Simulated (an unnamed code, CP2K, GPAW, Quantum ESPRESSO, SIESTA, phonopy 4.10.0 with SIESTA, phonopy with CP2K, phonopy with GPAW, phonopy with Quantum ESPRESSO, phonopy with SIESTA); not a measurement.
# YGaTe3 (Pm-3m): frozen phonons in the unit cell, part 3 of 3

Aim: the zone-centre modes of YGaTe3 (Pm-3m) from the forces on displaced atoms, in more than one program.

Quantum ESPRESSO 7.5; DFT LDA, scalar-relativistic, plane waves, JTH PAW pseudopotentials (first level; the others are named where they enter).

So far, highest optical zone-centre mode (no LO-TO term) (cm⁻¹): step 5 (from forces to phonons, Quantum ESPRESSO LDA (own cell)) 222; step 8 (from forces to phonons, GPAW LDA (own cell)) 225; step 11 (from forces to phonons, CP2K LDA DZVP-MOLOPT-SR-GTH) 223.

The structure was built from a prototype and need not be the compound's stable phase.

## Step 14: From forces to phonons, SIESTA LDA DZP

Level of this step: DFT LDA, numerical atomic orbitals (DZP), PseudoDojo norm-conserving pseudopotentials converted to PSML (phonopy 4.10.0 with SIESTA).

File phonons.py:

```python
import numpy as np
import phonopy

ph = phonopy.load('phonopy_disp.yaml', produce_fc=False, is_nac=False)
f = np.load('forces.npy')
ph.forces = f - f.mean(axis=1, keepdims=True)
ph.produce_force_constants()
ph.symmetrize_force_constants()
ph.run_qpoints([[0, 0, 0]])
print('THz', np.round(ph.qpoints.frequencies[0], 3))
ph.set_irreps([0, 0, 0], degeneracy_tolerance=0.05)
ph.show_irreps()
```

Started as:

```console
$ python phonons.py
```

Log:

```text
THz [-3.368 -3.368 -3.368 -2.678 -2.678 -2.678 -0.    -0.     0.     0.712
  0.712  0.712  7.317  7.317  7.317]

-------------------------------
  Irreducible representations
-------------------------------
q-point: [0. 0. 0.]
Point group: m-3m
Point group at q-point: m-3m

Original rotation matrices:

     1         2         3         4         5         6
 --------  --------  --------  --------  --------  --------
  1  0  0  -1  0  0   0 -1  0   0  1  0  -1  0  0   1  0  0
  0  1  0   0 -1  0   1  0  0  -1  0  0   0 -1  0   0  1  0
  0  0  1   0  0 -1   0  0  1   0  0 -1   0  0  1   0  0 -1

     7         8         9        10        11        12
 --------  --------  --------  --------  --------  --------
[...]
13        14        15        16        17        18
 --------  --------  --------  --------  --------  --------
[...]
37        38        39        40        41        42
[...]
43        44        45        46        47        48
[...]
Transformation matrix:

 1.000  0.000  0.000
 0.000  1.000  0.000
[...]
C2        sgd       C3        S6        C4        S4
[...]
C3        S6        C2        sgd       C3        S6
[...]
C4        S4        C3        S6        C4        S4
[...]
C3        S6        C2        sgd       C3        S6
 --------  --------  --------  --------  --------  --------
[...]
C2        sgd       C3        S6        C4        S4
 --------  --------  --------  --------  --------  --------
[...]
0  0 -1   0  0  1   0  0 -1   0  0  1   0  0 -1   0  0  1
  0 -1  0   0  1  0  -1  0  0   1  0  0   0  1  0   0 -1  0

Character table:

  1 (  -3.368): T1u
    ( 3,   0.0) ( 3, 180.0) ( 1,   0.0) ( 1, 180.0) ( 1, 180.0) ( 1,   0.0)
    ( 1,   0.0) ( 1, 180.0) ( 1, 180.0) ( 1,   0.0) ( 1, 180.0) ( 1,   0.0)
    ( 1, 180.0) ( 1,   0.0) ( 1, 180.0) ( 1,   0.0) ( 0,   0.0) ( 0,   0.0)
[...]
4 (  -2.678): T2u
[...]
7 (  -0.000): T1u
[...]
10 (   0.712): T1u
[...]
13 (   7.317): T1u
[...]
( 0,   0.0) ( 0,   0.0) ( 1, 180.0) ( 1,   0.0) ( 0,   0.0) ( 0,   0.0)
    ( 1, 180.0) ( 1,   0.0) ( 0,   0.0) ( 0,   0.0) ( 1,   0.0) ( 1, 180.0)
```

Numbers from this step:

```
highest optical zone-centre mode (no LO-TO term) : 244.1 cm⁻¹
lowest optical zone-centre mode                  : -112.3 cm⁻¹
```

No LO-TO term; unit eigenvectors of the mass-weighted matrix. The modes at Γ (shares of kinetic energy by element, %) (negative means imaginary):

| mode | frequency (cm⁻¹) | symmetry | Y % | Ga % | Te % |
| --- | --- | --- | --- | --- | --- |
| 1 | -112.3 | T1u | 66 | 2 | 33 |
| 2 | -112.3 | T1u | 66 | 2 | 33 |
| 3 | -112.3 | T1u | 66 | 2 | 33 |
| 4 | -89.3 | T2u | 0 | 0 | 100 |
| 5 | -89.3 | T2u | 0 | 0 | 100 |
| 6 | -89.3 | T2u | 0 | 0 | 100 |
| 7 | 0.0 | T1u | 16 | 13 | 71 |
| 8 | 0.0 | T1u | 16 | 13 | 71 |
| 9 | 0.0 | T1u | 16 | 13 | 71 |
| 10 | 23.8 | T1u | 18 | 39 | 43 |
| 11 | 23.8 | T1u | 18 | 39 | 43 |
| 12 | 23.8 | T1u | 18 | 39 | 43 |
| 13 | 244.1 | T1u | 0 | 46 | 54 |
| 14 | 244.1 | T1u | 0 | 46 | 54 |
| 15 | 244.1 | T1u | 0 | 46 | 54 |

The highest optical mode goes from 222 cm⁻¹ in the first level to 244 cm⁻¹ in the same cell.

## Step 15: The two compared: Quantum ESPRESSO LDA JTH PAW 50 (own cell) and SIESTA LDA DZP

Worked out from the results:

| Quantity | Value |
| --- | --- |
| root-mean-square difference | 13.99 cm⁻¹ |
| largest difference | 22.42 cm⁻¹ |

Optical modes, paired by symmetry label. Frequencies side by side, by row:

| q (reciprocal lattice) | mode | Quantum ESPRESSO LDA JTH PAW 50 (own cell) (cm⁻¹) | SIESTA LDA DZP (cm⁻¹) |
| --- | --- | --- | --- |
| 0 0 0 | 1 | -109.2 | -112.3 |
| 0 0 0 | 2 | -109.2 | -112.3 |
| 0 0 0 | 3 | -109.2 | -112.3 |
| 0 0 0 | 4 | -85.56 | -89.32 |
| 0 0 0 | 5 | -85.56 | -89.32 |
| 0 0 0 | 6 | -85.56 | -89.32 |
| 0 0 0 | 10 | 39.77 | 23.75 |
| 0 0 0 | 11 | 39.77 | 23.75 |
| 0 0 0 | 12 | 39.77 | 23.75 |
| 0 0 0 | 13 | 221.7 | 244.1 |
| 0 0 0 | 14 | 221.7 | 244.1 |
| 0 0 0 | 15 | 221.7 | 244.1 |

The largest difference on the solved modes is 22.4 cm⁻¹, 10 % of the first level's highest frequency, on a mode that goes from 222 to 244 cm⁻¹.

## Step 16: All levels side by side

Results are set side by side.

Optical modes at the zone centre, no LO-TO term. Levels:

| level | volume (Å³/atom) | highest (cm⁻¹) | median (cm⁻¹) | lowest optical (cm⁻¹) | imaginary modes |
| --- | --- | --- | --- | --- | --- |
| Quantum ESPRESSO LDA JTH PAW 50 (own cell) | 28.65 | 221.7 | -22.9 | -109.2 | 6 |
| GPAW LDA 600 (own cell) | 28.58 | 224.7 | -21.8 | -109.4 | 6 |
| CP2K LDA DZVP-MOLOPT-SR-GTH 1200 | 28.65 | 223.3 | -19.6 | -110.2 | 6 |
| SIESTA LDA DZP | 28.65 | 244.1 | -32.8 | -112.3 | 6 |

The highest mode spans 221.7 to 244.1 cm⁻¹ over the rows.

## Step 17: What came out

```json
{
  "space group after relaxation": "Pm-3m",
  "highest and lowest optical mode, Quantum ESPRESSO LDA JTH PAW 50 (own cell)": "222 and -109 cm⁻¹",
  "highest and lowest optical mode, GPAW LDA 600 (own cell)": "225 and -109 cm⁻¹",
  "highest and lowest optical mode, CP2K LDA DZVP-MOLOPT-SR-GTH 1200": "223 and -110 cm⁻¹",
  "highest and lowest optical mode, SIESTA LDA DZP": "244 and -112 cm⁻¹",
  "highest optical zone-centre mode (no LO-TO term) (first level)": "221.7 cm⁻¹"
}
```

What this shows: With Quantum ESPRESSO LDA the optical modes of YGaTe3 at the zone centre run from 109i to 222 cm⁻¹, so the structure is a saddle point at this level. In the first level's cell, CP2K LDA DZVP-MOLOPT-SR-GTH 1200 misses Quantum ESPRESSO LDA JTH PAW 50 by 1.4 %, and SIESTA LDA DZP, the farthest, misses it by 6.3 % of its highest frequency (root mean square). Each in its own relaxed cell, GPAW LDA 600 misses Quantum ESPRESSO LDA JTH PAW 50 by 0.78 % of its highest frequency (root mean square). Of the further levels GPAW LDA 600 (own cell) and CP2K LDA DZVP-MOLOPT-SR-GTH 1200 stand closest, 1.1 % apart by the same measure. Imaginary modes count as negative numbers here; near zero a small change of the force constants moves a frequency far, so these shares overstate differences in soft modes and another measure could rank the levels otherwise. Every level has imaginary modes at the zone centre, so this structure is a saddle point. These are harmonic frequencies at zero temperature: anharmonic shifts and linewidths and thermal expansion are left out. Spin-orbit coupling is left out, which can matter for the heavy elements here. In a metal the frequencies hang on the k mesh and the smearing, most of all near Kohn anomalies. The unnamed code's run uses PAW files made for PBE under another functional. The structure is a hypothetical one, built on a prototype. The electrons are smeared by 0.0999611 and 0.1 eV in the forces, which acts like an electron temperature; in a metal or semimetal, modes can move by several per cent with it and with the k mesh.

Measured cost of this study's runs, whether or not they are used above (LDA, YGaTe3, 5 atoms), on shared hosts:

| program | run | k-mesh | cutoff | basis | supercell | hardware | wall time |
| --- | --- | --- | --- | --- | --- | --- | --- |
| unnamed code | SCF | 4×4×4 | 420 eV | – | – | 4 threads of Arm Neoverse V2 | 1.5 s |

[Host names and launcher messages were left out of these logs when they were recorded.]

[Logs are printed without paths, hosts, clocks, repeated set-up lines and the standing remarks that a program may print on its own settings, such as how far it seeks lower states.]

[Hosts, paths, dates, database ids (printed as entryN), source tags and the programs' standing remarks are cut or masked in the printed files.]
